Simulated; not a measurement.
# BP (honeycomb bilayer): band gap by G0W0 on HSE06

How far does one-shot GW move the HSE06 gap of BP (honeycomb bilayer)?

Program: the unnamed code. Level of theory: HSE06, then G0W0 on it, plane waves, PAW. Results are calculated unless marked as measured.

### 1. Set-up

The cell holds 4 atoms: 2 B and 2 P. Its edges and angles: a = 3.192 Å, b = 3.192 Å, c = 30.200 Å, α = 90.0°, β = 90.0°, γ = 120.0°. Regions: layer 1 (BP-hc), 2 atoms (1 B and 1 P); layer 2 (BP-hc), 2 atoms (1 B and 1 P). Vacuum lies along c.

The structure was relaxed with PBEsol-D3(BJ). The runs that relaxed it are not among those shown. The Coulomb interaction is cut off across the vacuum.

The logs state that the PAW files were generated under PBE.

### 2. HSE06 levels on the mesh and at listed points

HSE06 mixes in a quarter of exact exchange at short range.

This step: DFT, HSE06, plane waves, PAW; PAW set soft_1.

Input file input.yaml:

```yaml
crystal:
  lattice:
    - [3.1917572081, 0.0, 0.0]
    - [-1.595878604, 2.7641428249, 0.0]
    - [0.0, 0.0, 30.2]
  atoms:
    - { symbol: B, position: [0.3333333333, 0.6666666667, 0.4424604449] }
    - { symbol: P, position: [0.6666666667, 0.3333333333, 0.4434499616] }
    - { symbol: B, position: [0.6666666667, 0.3333333333, 0.5568070282] }
    - { symbol: P, position: [0.0, 0.0, 0.5575395551] }
  periodic: [true, true, false]
kpoints:
  mp_grid: { grid: [6, 6, 1] }
  band_path:
    path: [[0.0, 0.0, 0.0], [0.5, 0.0, 0.0], [0.3333333333, 0.3333333333, 0.0]]
    npoints: 1
hamiltonian:
  xc: hse06
  pseudopotentials: { kind: paw, paw: { folder: soft_1 } }
scf:
  occupations: { method: fixed }
  n_extra_bands: 5
output:
  eigenvalues: true
```

The run is started by

```sh
dft run input.yaml --threads 4 --pin off --max-ram 17510MiB --backend cpu --events-out ev --progress --plain --runs-dir out
```

Numbers of over 12 decimals in the logs are rounded to 6 here.

Output:

```text
scf.n_extra_bands = 5 over 8 filled bands (N_el = 16.0): the run solves 13 bands
Engine: dft, x86_64-unknown-linux-gnu
Pseudopotentials: kind: paw
Pseudopotential: B, paw, valence charge 3, recommended cutoff 420 eV (normal), soft_1/B.paw
Pseudopotential: P, paw, valence charge 5, recommended cutoff 420 eV (normal), soft_1/P.paw
Functional definition: HSE06
  parameter a = 0.25
  parameter omega = 0.11/bohr
  exchange = pbe_x - a*pbe_x_sr(omega) + a*exact_x_sr(omega)
  correlation = pbe_c
davidson cushion auto → on  (no smearing: the cushion is to keep the highest requested band from converging to the state above it; pin scf.eigensolver.cushion to override)
Crystal: 4 atoms, lattice volume = 266.439 Å³
Basis set: ecut = 420 eV, 5273 PW (Γ)
Bands: 13, of which v1, the nominal top of the filled ones, is band 8 counted from 1 (7 counted from 0)
Symmetry: 6 space group operations
Space group: P3m1 (ITA 156), of the structure as read, at distance tolerance 6.4e-5 Å
k-points: 7 of 36 (time reversal used)
Non-local potential: B, projectors of the file, l = 0: 2, l = 1: 2, l = 2: 1
Non-local potential: P, projectors of the file, l = 0: 2, l = 1: 2, l = 2: 1
PAW form: soft (Blöchl's): semilocal exchange-correlation on the pseudo side does not see the compensation charge
PAW frozen core: B, regenerated for the run's functional, and the local potential with it (the file was generated under x = pbe(κ = 0.804, μ = 0.219515), c = pbe(β = 0.066725))
PAW frozen core: P, regenerated for the run's functional, and the local potential with it (the file was generated under x = pbe(κ = 0.804, μ = 0.219515), c = pbe(β = 0.066725))
PAW one-centre angular grid: B, 110 points (default); XC on 64 Gauss nodes
PAW one-centre angular grid: P, 110 points (default); XC on 64 Gauss nodes
Initial density: superposition of atomic densities (neutral atoms: chi_scale 0, normalization atom)
Initial wavefunctions: pseudopotential atomic-orbital guess
Functional: x = pbe(κ = 0.804, μ = 0.219515), c = pbe(β = 0.066725), warm-up for x = pbe(κ = 0.804, μ = 0.219515) + 0.25 (exact − pbe) at short range (hse, ω = 0.207870 Å⁻¹), c = pbe(β = 0.066725); HSE06 as pw.x's `hse` composes it (authors' and Libxc's form: `xc: wpbeh`)
iter 1 solved again at ethr=3.07e-2 eV; its pass at ethr=1.00e-1 eV (dr2=4.92e0 eV) is discarded
SCF iter   1: F=—  HF=-1824.922316 eV  |F-HF|=—  |Δ(HF+E_count)|=         —  Δρ=3.95e-2  dr2=4.97e0  ethr=3.07e-2  ⟨swp⟩=2.9  Hψ=597  notcnv=0
preconditioner: auto → none  [insulator: Δε(μ)=0.002 eV  Ē_g=10.856 eV  n_scr=16 (ndim 8)  ℏωp=9.1 eV  f_vac=0.717]
SCF iter   2: F=—  HF=-1823.437586 eV  |F-HF|=—  |Δ(HF+E_count)|=    1.48e0  Δρ=1.51e-2  dr2=6.37e-1  ethr=3.07e-2  ⟨swp⟩=4.6  Hψ=256  notcnv=0  defer=6
SCF iter   3: F=—  HF=-1823.348991 eV  |F-HF|=—  |Δ(HF+E_count)|=   8.86e-2  Δρ=6.76e-3  dr2=4.41e-1  ethr=3.98e-3  ⟨swp⟩=6.6  Hψ=285  notcnv=0  defer=5
SCF iter   4: F=—  HF=-1823.391789 eV  |F-HF|=—  |Δ(HF+E_count)|=   4.28e-2  Δρ=5.73e-3  dr2=1.32e0  ethr=2.76e-3  ⟨swp⟩=6.0  Hψ=281  notcnv=0  defer=6  recentre
SCF iter   5: F=—  HF=-1823.292821 eV  |F-HF|=—  |Δ(HF+E_count)|=   9.90e-2  Δρ=2.05e-3  dr2=6.11e-2  ethr=2.76e-3  ⟨swp⟩=4.1  Hψ=246  notcnv=0  defer=3
SCF iter   6: F=—  HF=-1823.284480 eV  |F-HF|=—  |Δ(HF+E_count)|=   8.34e-3  Δρ=1.04e-3  dr2=9.35e-3  ethr=3.82e-4  ⟨swp⟩=3.4  Hψ=225  notcnv=0  defer=4
iter 7 solved again at ethr=2.31e-6 eV; its pass at ethr=5.85e-5 eV (dr2=3.69e-4 eV) is discarded
SCF iter   7: F=—  HF=-1823.282948 eV  |F-HF|=—  |Δ(HF+E_count)|=   1.53e-3  Δρ=2.30e-4  dr2=4.00e-4  ethr=2.31e-6  ⟨swp⟩=4.4  Hψ=539  notcnv=0  defer=3
SCF iter   8: F=—  HF=-1823.282888 eV  |F-HF|=—  |Δ(HF+E_count)|=   6.02e-5  Δρ=1.20e-4  dr2=9.14e-5  ethr=2.31e-6  ⟨swp⟩=3.9  Hψ=270  notcnv=0  defer=1
[...]
SCF 1 stopped early in 9 iterations: F = -1823.282870 eV  dr2 = 1.07e-5
  greatest PAW one-centre occupation: 0.769 electrons in one spin orbital (limit 2), on the P atom at site 1 (counted from 0), in its partial waves of l = 0
Initial density: handed on by an earlier stage of this run
Initial wavefunctions: those handed on with the density
Functional: x = pbe(κ = 0.804, μ = 0.219515) + 0.25 (exact − pbe) at short range (hse, ω = 0.207870 Å⁻¹), c = pbe(β = 0.066725); HSE06 as pw.x's `hse` composes it (authors' and Libxc's form: `xc: wpbeh`)
Exchange kernel: α = 0.2500, screened, ω = 0.2079 Å⁻¹, Wigner–Seitz truncation, v(0) = 1044.5560 eV·Å³, q-mesh 6×6×1, nearest image of the exchange supercell L = 19.15 Å, pair-density grid 15×15×128, without the augmentation charges, whose exchange is taken in its separable form by FFT convolution over the k-point mesh (sized by the pseudopotential files, 20×20×216 at the most)
Frozen-core exchange: fock
[...]
preconditioner: auto → none  [insulator: Δε(μ)=1.060 eV  Ē_g=11.854 eV  n_scr=16 (ndim 8)  ℏωp=9.1 eV  f_vac=0.729]
[...]
SCF iter   5: F=—  HF=-1824.434857 eV  |F-HF|=—  |Δ(HF+E_count)|=   1.69e-4  Δρ=6.15e-5  dr2=1.73e-4  ethr=6.66e-7  ⟨swp⟩=3.6  Hψ=303  notcnv=0  defer=2
SCF iter   6: F=—  HF=-1824.434827 eV  |F-HF|=—  |Δ(HF+E_count)|=   2.95e-5  Δρ=1.67e-5  dr2=5.32e-5  ethr=6.66e-7  ⟨swp⟩=3.6  Hψ=235  notcnv=0  defer=1
SCF iter   7: F=—  HF=-1824.435066 eV  |F-HF|=—  |Δ(HF+E_count)|=   2.39e-4  Δρ=9.39e-5  dr2=3.51e-5  ethr=4.44e-8  ⟨swp⟩=6.3  Hψ=387  notcnv=0  defer=3
SCF iter   8: F=—  HF=-1824.435061 eV  |F-HF|=—  |Δ(HF+E_count)|=   5.31e-6  Δρ=2.09e-5  dr2=1.83e-5  ethr=4.44e-8  ⟨swp⟩=4.0  Hψ=312  notcnv=0  defer=2
SCF iter   9: F=-1824.435057 eV  HF=-1824.435057 eV  |F-HF|=1.20e-8  |Δ(HF+E_count)|=   4.12e-6  Δρ=5.35e-6  dr2=3.23e-6  ethr=4.44e-8  ⟨swp⟩=4.0  Hψ=257  notcnv=0  defer=2
SCF 2 stopped early in 9 iterations: F = -1824.435057 eV  dr2 = 3.23e-6
  greatest PAW one-centre occupation: 0.764 electrons in one spin orbital (limit 2), on the P atom at site 1 (counted from 0), in its partial waves of l = 0
hybrid outer 1: dexx = +7.082e-3 eV, tail = 9.62e-6 eV
Exchange kernel: α = 0.2500, screened, ω = 0.2079 Å⁻¹, Wigner–Seitz truncation, v(0) = 1044.5560 eV·Å³, q-mesh 6×6×1, nearest image of the exchange supercell L = 19.15 Å, pair-density grid 15×15×128, without the augmentation charges, whose exchange is taken in its separable form by FFT convolution over the k-point mesh (sized by the pseudopotential files, 20×20×216 at the most)
Frozen-core exchange: fock
SCF iter   1: F=—  HF=-1824.434998 eV  |F-HF|=—  |Δ(HF+E_count)|=         —  Δρ=2.58e-5  dr2=2.56e-6  ethr=3.01e-7  ⟨swp⟩=4.3  Hψ=241  notcnv=0
preconditioner: auto → none  [insulator: Δε(μ)=1.067 eV  Ē_g=11.885 eV  n_scr=16 (ndim 8)  ℏωp=9.1 eV  f_vac=0.729]
iter 2 solved again at ethr=6.55e-10 eV; its pass at ethr=1.34e-8 eV (dr2=1.05e-7 eV) is discarded
SCF iter   2: F=—  HF=-1824.434997 eV  |F-HF|=—  |Δ(HF+E_count)|=   5.85e-7  Δρ=4.51e-6  dr2=2.97e-7  ethr=6.55e-10  ⟨swp⟩=4.0  Hψ=533  notcnv=0
SCF iter   3: F=—  HF=-1824.434998 eV  |F-HF|=—  |Δ(HF+E_count)|=   7.32e-7  Δρ=7.32e-6  dr2=1.69e-7  ethr=6.55e-10  ⟨swp⟩=5.4  Hψ=326  notcnv=0  defer=6
SCF iter   4: F=-1824.434998 eV  HF=-1824.434998 eV  |F-HF|=1.72e-8  |Δ(HF+E_count)|=   6.78e-9  Δρ=2.76e-6  dr2=2.47e-8  ethr=6.55e-10  ⟨swp⟩=4.4  Hψ=251  notcnv=0  defer=6
SCF 3 converged in 4 iterations: F = -1824.434998 eV  dr2 = 2.47e-8
hybrid outer 2: dexx = +1.095e-6 eV, tail = 5.15e-8 eV, Δε = 1.84e-3 eV (about 1.55e-4 eV left of the loop's levels)
NSCF: frozen V_eff on 3 k-points
hybrid SCF converged: 2 outer / 13 inner (+9 warm-up), last move |dexx| = 1.09e-6 eV, tail = 5.15e-8 eV
Stability not checked: this state was not tested for a lower state beside it, because the functional holds exact exchange (a hybrid, or Hartree-Fock), whose exchange loop this test does not read (fock_operator; see scf.lower_state_search)
Free energy (F): -1824.434998 eV
Frozen-core exchange: fock
Harris-Foulkes:  -1824.434998 eV  (|F-HF|=1.72e-8)
Internal energy: -1824.434998 eV  (E = F + TS)
E sigma→0 (E₀):  -1824.434998 eV
Fermi energy:    -5.411898 eV
--- Per-component energies (eV) ---
  E_band       = -197.538259
  E_kinetic    = 236.549461
  E_local      = -14617.973227  (includes V_loc(G=0)·N_el)
  E_nonlocal   = 80.082920
  E_hartree    = 7169.467690
  E_xc         = -171.159018
  E_vxc        = -160.791101  (∫ρ·V_xc dr)
  E_exx        = -26.776792  (= α·E_x^exact, valence–valence)
  E_paw        = -1286.489676  (= ΣΔE_a)
  E_vpaw       = -20.787356  (= ΣTr[D̂ρ^β])
  E_aug_tail   = 0.000010  (compensation charges beyond the density's cutoff)
  E_ewald      = 6792.040052
  E_core_change = -0.176417  (= ΣΔE_core)
  E_smearing   = -0.000000  (= −TS)
  E_closure    = -0.000000  (closes the sum)
  Σ components = -1824.434998   (vs F -1824.434998, Δ=4.55e-13)
--- Band table (eV; the first three rows and the last of 7) ---
  k-point 0: bands = [... 4 lower, -7.6794, -7.6794, -7.3820, -7.3820, -1.1476, -0.4489, -0.0470, -0.0470, ... 1 higher]
  k-point 1: bands = [... 4 lower, -9.3318, -8.8621, -8.4257, -8.1147, -0.8401, -0.6173, -0.3426, 0.1049, ... 1 higher]
  k-point 2: bands = [... 4 lower, -9.4843, -9.1629, -9.0276, -7.4113, -1.8873, -1.6614, -1.2183, -0.5755, ... 1 higher]
  k-point 6: bands = [... 4 lower, -12.7821, -12.4852, -5.9179, -5.4119, -4.3449, -3.6575, 1.3777, 1.8172, ... 1 higher]
  the weakly bound empty levels are not read free of the cell's end (exact_exchange)
```

Wall time 18 s (4 threads of Intel Xeon 6975P-C (Granite Rapids), shared host); peak memory 1.1 GiB; 66 s of CPU time.

Reading the cycles: dr2 is the Hartree energy of the density residual (eV), the measure of convergence; HF is the Harris–Foulkes estimate of the energy, which meets the free energy F at convergence.

This step gave:

* gap: 1.067 eV
* valence top at: K
* conduction bottom at: K
* least direct gap: 1.067 eV
* cell height: 30.2 Å
* thickness between outer atoms: 3.475 Å
* ionisation potential (top face): 5.565 eV
* electron affinity (top face): 4.498 eV
* exact-exchange fraction: 0.25

Over mesh and listed points the gap is 1.067 eV, direct, at k = (0.333, 0.333, 0.000).

(Part 1 of 2 ends here.)

[Paths, hosts, dates, memory and timing lines, banners, echoed tables and standing remarks are left out of the program output.]

[Logs are printed without paths, hosts, clocks, repeated set-up lines and the standing remarks that a program may print on its own settings, such as how far it seeks lower states.]

[Runs of the session that timed out or met a known fault of the program may be left out.]

[Cells called generated may have been cut or substituted from an entry of the Crystallography Open Database or the Materials Project.]

[Hosts, paths, dates, database ids (printed as entryN), source tags and the programs' standing remarks are cut or masked in the printed files.]
